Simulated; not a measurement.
# PtSe2 monolayer (1T): phonon inputs changed, part 2 of 2

Wanted: the effect of changed and faulty phonon settings on PtSe2 monolayer (1T).

DFT PBEsol, scalar-relativistic, plane waves, PAW; PAW set soft_1.

So far, highest frequency on the path or at a solved wavevector (cm⁻¹): step 3 (phonons on a q mesh) 230.

### Step 4. Test: finite displacements in the unit cell alone

The change under test: finite displacements in the unit cell alone. Against the base run the input also has no typed dielectric and Born tensors and a cap on SCF iterations.

This step: DFT PBEsol, scalar-relativistic, plane waves, PAW.

input.yaml reads:

```yaml
crystal:
  lattice:
    - [3.7002575371, 0.0, 0.0]
    - [-1.8501287686, 3.2045170277, 0.0]
    - [0.0, 0.0, 29.9272]
  atoms:
    - { symbol: Pt, position: [0.0, 0.0, 0.3341441899] }
    - { symbol: Se, position: [0.3333333333, 0.6666666667, 0.3774293408] }
    - { symbol: Se, position: [0.6666666667, 0.3333333333, 0.290859039] }
  periodic: [true, true, false]
kpoints:
  mp_grid: { grid: [12, 12, 1] }
hamiltonian:
  xc: pbesol
  pseudopotentials: { kind: paw, paw: { folder: soft_1 }, xc_functional: pbe }
scf:
  occupations: { method: fixed }
  max_iter: 70
output:
  eigenvalues: true
phonons:
  method: fd
```

Launch:

```console
$ dft run input.yaml --threads 4 --pin off --max-ram 16384MiB --backend cpu --events-out ev --progress --plain --runs-dir out
```

Numbers of over 12 decimals in the logs are rounded to 6 here.

What it wrote:

```text
Error: invalid value for `phonons.supercell`: required by the finite-displacement method on a deck with neither qmesh nor qpoints — the diagonal repeat sets the real-space truncation of the force constants; set supercell: [n1, n2, n3], or qmesh: [n1, n2, n3] to solve the wavevectors of that mesh each in its own smallest supercell, or method: dfpt for the supercell-free response
```

Run time: 0.03 s. Hardware: 4 threads of Arm Neoverse V1, shared host; peak memory 0.033 GiB.

The program refused the input before any cycle.

The program's message: “Error: invalid value for `phonons.supercell`: required by the finite-displacement method on a deck with neither qmesh nor qpoints — the diagonal repeat sets the real-space truncation of the force cons …”

The fault put into the input: finite displacements without a supercell.

### Step 5. Test: symmetry off

The change under test: symmetry off. The result should not change, only the cost. Against the base run the input also has no typed dielectric and Born tensors and no q mesh.

This step: DFT PBEsol, scalar-relativistic, plane waves, PAW; PAW set soft_1.

Changes to input.yaml since step 4:

```diff
@@ -9,2 +9,3 @@
     - { symbol: Se, position: [0.6666666667, 0.3333333333, 0.290859039] }
+  symmetry: { detect: false }
   periodic: [true, true, false]
@@ -17,3 +18,2 @@
   occupations: { method: fixed }
-  max_iter: 70
 output:
@@ -21,2 +21,2 @@
 phonons:
-  method: fd
+  method: dfpt
```

What it wrote:

```text
[...]
Crystal: 3 atoms, lattice volume = 354.863 Å³
Basis set: ecut = 420 eV, 6965 PW (Γ), exchange–correlation on 50×50×432 points (8 copies of the dense FFT grid, shifted against one another)
Bands: 30, of which v1, the nominal top of the filled ones, is band 25 counted from 1 (24 counted from 0)
Symmetry: 1 space group operations
k-points: 74 of 144 (time reversal used)
[...]
SCF iter   1: F=—  HF=-23235.816322 eV  |F-HF|=—  |Δ(HF+E_count)|=         —  Δρ=3.41e-2  dr2=4.46e0  ethr=3.10e-3  ⟨swp⟩=6.6  Hψ=9403  notcnv=0  defer=216
[...]
SCF iter  13: F=-23234.923124 eV  HF=-23234.923124 eV  |F-HF|=5.82e-11  |Δ(HF+E_count)|=  2.40e-10  Δρ=5.45e-8  dr2=1.76e-11  ethr=1.00e-12  ⟨swp⟩=8.9  Hψ=12217  notcnv=0
SCF 1 converged in 13 iterations: F = -23234.923124 eV  dr2 = 1.76e-11
[...]
SCF converged after 13 iterations
Free energy (F): -23234.923124 eV
[...]
Internal energy: -23234.923124 eV  (E = F + TS)
E sigma→0 (E₀):  -23234.923124 eV
Fermi energy:    -5.730636 eV
[...]
--- Band table (eV; the first three rows and the last of 74) ---
  k-point 0: bands = [... 21 lower, -6.9642, -6.3560, -5.7343, -5.7343, -2.6484, -2.6484, -1.0970 (-1.0970°), -0.4974, ... 1 higher]
  k-point 1: bands = [... 21 lower, -7.2285, -6.2168, -5.7766, -5.7306, -3.1812, -2.7714, -0.8288 (-0.8290°), -0.2980, ... 1 higher]
  k-point 2: bands = [... 21 lower, -7.7126, -5.9528, -5.8912, -5.8065, -4.0502, -2.9905, -0.2718 (-0.2725°), 0.0169, ... 1 higher]
  k-point 73: bands = [... 21 lower, -8.0812, -7.7278, -7.6284, -7.1718, -3.2355, -2.9131, -1.0000, 0.4011, ... 1 higher]
  ° read free of the cell's end (the report's vacuum.weakly_bound_levels)
[...]
k mesh reduced under 1 symmetry operation, with k and −k counted as one. Each operation leaves every solved perturbation unchanged. A smaller set is not used because the run's symmetry group and k mesh have no further operation
  ASR residual: 1.919e-4 → 0.000e0 eV/Å²; symmetrization residual: 3.781e-5 eV/Å²
  ASR residual per site (eV/Å²): 1.92e-4 3.74e-5 4.48e-5
  Γ frequencies (cm⁻¹): 0.00 0.00 0.00 178.41 178.41 204.67 225.12 225.12 230.36
  non-analytic LO–TO correction: not included (Born effective charges unavailable; polar crystals: no LO–TO splitting at Γ)
```

Elapsed: 4.7 min, on 4 threads; peak memory 2.5 GiB; 18 min of CPU time.

This step gave:

* sum-rule residual before enforcement: 1.92e-4 eV/Å²

Without the LO-TO term. Patterns of degenerate modes are one choice out of their space. Modes at Γ, with each element's share of the kinetic energy:

```csv
mode,frequency (cm⁻¹),symmetry,Pt %,Se %
1,0.0,acoustic,55,45
2,0.0,acoustic,55,45
3,0.0,acoustic,55,45
4,178.4,Eg,0,100
5,178.4,Eg,0,100
6,204.7,A1g,0,100
7,225.1,Eu,45,55
8,225.1,Eu,45,55
9,230.4,A2u,45,55
```

With symmetry off the modes at Γ move by less than 0.1 cm⁻¹.

### Step 6. Test: listed wavevectors

The change under test: listed wavevectors. Wavevectors can be solved one by one, with no interpolation. Against the base run the input also has no typed dielectric and Born tensors.

Changes to input.yaml since step 5:

```diff
@@ -9,3 +9,2 @@
     - { symbol: Se, position: [0.6666666667, 0.3333333333, 0.290859039] }
-  symmetry: { detect: false }
   periodic: [true, true, false]
@@ -22 +21,2 @@
   method: dfpt
+  qpoints: [[0.5, 0, 0], [0.5, 0.5, 0], [0.25, 0, 0]]
```

What it wrote:

```text
[...]
Crystal: 3 atoms, lattice volume = 354.863 Å³
Basis set: ecut = 420 eV, 6965 PW (Γ), exchange–correlation on 50×50×432 points (8 copies of the dense FFT grid, shifted against one another)
Bands: 30, of which v1, the nominal top of the filled ones, is band 25 counted from 1 (24 counted from 0)
Symmetry: 12 space group operations
k-points: 19 of 144 (irreducible under 6 space group operations, time reversal used)
[...]
SCF iter   1: F=—  HF=-23235.817376 eV  |F-HF|=—  |Δ(HF+E_count)|=         —  Δρ=3.41e-2  dr2=4.45e0  ethr=3.10e-3  ⟨swp⟩=6.5  Hψ=2379  notcnv=0  defer=55
[...]
SCF iter  12: F=-23234.923124 eV  HF=-23234.923124 eV  |F-HF|=6.55e-11  |Δ(HF+E_count)|=  3.64e-12  Δρ=7.35e-9  dr2=1.85e-13  ethr=1.00e-12  ⟨swp⟩=7.2  Hψ=2679  notcnv=0
SCF 1 converged in 12 iterations: F = -23234.923124 eV  dr2 = 1.85e-13
[...]
SCF converged after 12 iterations
Free energy (F): -23234.923124 eV
[...]
Internal energy: -23234.923124 eV  (E = F + TS)
E sigma→0 (E₀):  -23234.923124 eV
Fermi energy:    -5.730634 eV
[...]
--- Band table (eV; the first three rows and the last of 19) ---
  k-point 0: bands = [... 21 lower, -6.9642, -6.3560, -5.7343, -5.7343, -2.6484, -2.6484, -1.0970 (-1.0970°), -0.4974, ... 1 higher]
  k-point 1: bands = [... 21 lower, -7.2285, -6.2168, -5.7766, -5.7306, -3.1812, -2.7713, -0.8288 (-0.8290°), -0.2980, ... 1 higher]
  k-point 2: bands = [... 21 lower, -7.7126, -5.9528, -5.8912, -5.8065, -4.0502, -2.9905, -0.2718 (-0.2725°), 0.0169, ... 1 higher]
  k-point 18: bands = [... 21 lower, -8.3357, -8.0480, -6.7135, -6.7135, -3.8934, -3.8934, 0.4742, 2.5016, ... 1 higher]
  ° read free of the cell's end (the report's vacuum.weakly_bound_levels)
[...]
ASR residual: 3.640e-5 → 0.000e0 eV/Å²; symmetrization residual: 1.569e-5 eV/Å²
[...]
ASR residual per site (eV/Å²): 1.36e-5 3.64e-5 2.56e-5
  Γ frequencies (cm⁻¹): 0.00 0.00 0.00 178.41 178.41 204.67 225.12 225.12 230.36
[...]
--- Phonons (arbitrary-q DFPT): 3 explicit q-points ---
  q = [0.5, 0, 0] (6 solved perturbations in 351 linear systems a pass and spin channel, the states on 74 of 144 k-point pairs; hermiticity 1.74e-6, symmetrization 2.03e-10, taken by the last average 7.95e-7): 77.81 99.30 161.51 168.85 169.84 207.04 210.09 220.08 226.95
[...]
```

Wall time 9.2 min (4 threads); peak memory 3.3 GiB; 36 min of CPU time.

This step gave:

```yaml
sum_rule_residual_before_enforcement: 3.64e-5 eV/Å²
```

Frequencies (cm⁻¹) solved at each listed wavevector; negative means imaginary. Points related by symmetry give equal rows. Frequencies by wavevector, by row:

```csv
q in reciprocal lattice units,mode 1,mode 2,mode 3,mode 4,mode 5,mode 6,mode 7,mode 8,mode 9
0.5 0 0,77.8,99.3,161.5,168.8,169.8,207,210.1,220.1,226.9
0.5 0.5 0,77.8,99.3,161.5,168.8,169.8,207,210.1,220.1,226.9
0.25 0 0,36.5,61.4,96.5,182.7,195.4,205.9,215.9,218.1,224.9
```

Without the LO-TO term. Patterns of degenerate modes are one choice out of their space. Modes at Γ, with each element's share of the kinetic energy:

```csv
mode,frequency (cm⁻¹),symmetry,Pt %,Se %
1,0.0,acoustic,55,45
2,0.0,acoustic,55,45
3,0.0,acoustic,55,45
4,178.4,Eg,0,100
5,178.4,Eg,0,100
6,204.7,A1g,0,100
7,225.1,Eu,45,55
8,225.1,Eu,45,55
9,230.4,A2u,45,55
```

Solved one by one, the lowest modes are 77.8 cm⁻¹ at q = (0.5, 0, 0), 77.8 cm⁻¹ at q = (0.5, 0.5, 0) and 36.5 cm⁻¹ at q = (0.25, 0, 0).

### Step 7. Summary of results

```json
{
 "highest optical mode at the zone centre (no LO-TO term), base": "230 cm⁻¹",
 "lowest optical zone-centre mode, base": "178 cm⁻¹",
 "highest optical mode at the zone centre (no LO-TO term), symmetry off": "230 cm⁻¹",
 "lowest optical zone-centre mode, symmetry off": "178 cm⁻¹",
 "highest optical mode at the zone centre (no LO-TO term), listed wavevectors": "230 cm⁻¹",
 "lowest optical zone-centre mode, listed wavevectors": "178 cm⁻¹"
}
```

What this shows: With finite displacements in the unit cell alone the run was refused at the start: finite displacements without a supercell. With symmetry off the modes at Γ move by less than 0.1 cm⁻¹. Solved one by one, the lowest modes are 77.8 cm⁻¹ at q = (0.5, 0, 0), 77.8 cm⁻¹ at q = (0.5, 0.5, 0) and 36.5 cm⁻¹ at q = (0.25, 0, 0). In a sheet or slab the interpolated bending branch near Γ is rough, since the rotational sum rule isn't imposed. Dielectric tensors refer to the cell with its vacuum. Spin-orbit coupling is left out, which can matter for the heavy elements here. The PAW files were made for PBE and serve the other functionals too. The starting cell was built on a prototype and not taken from a measurement. These are harmonic frequencies at zero temperature: anharmonic shifts, linewidths and thermal expansion are left out.

[Logs are printed without paths, hosts, clocks, repeated set-up lines and the standing remarks that a program may print on its own settings, such as how far it seeks lower states.]

[Hosts, paths, dates, database ids (printed as entryN), source tags and the programs' standing remarks are cut or masked in the printed files.]
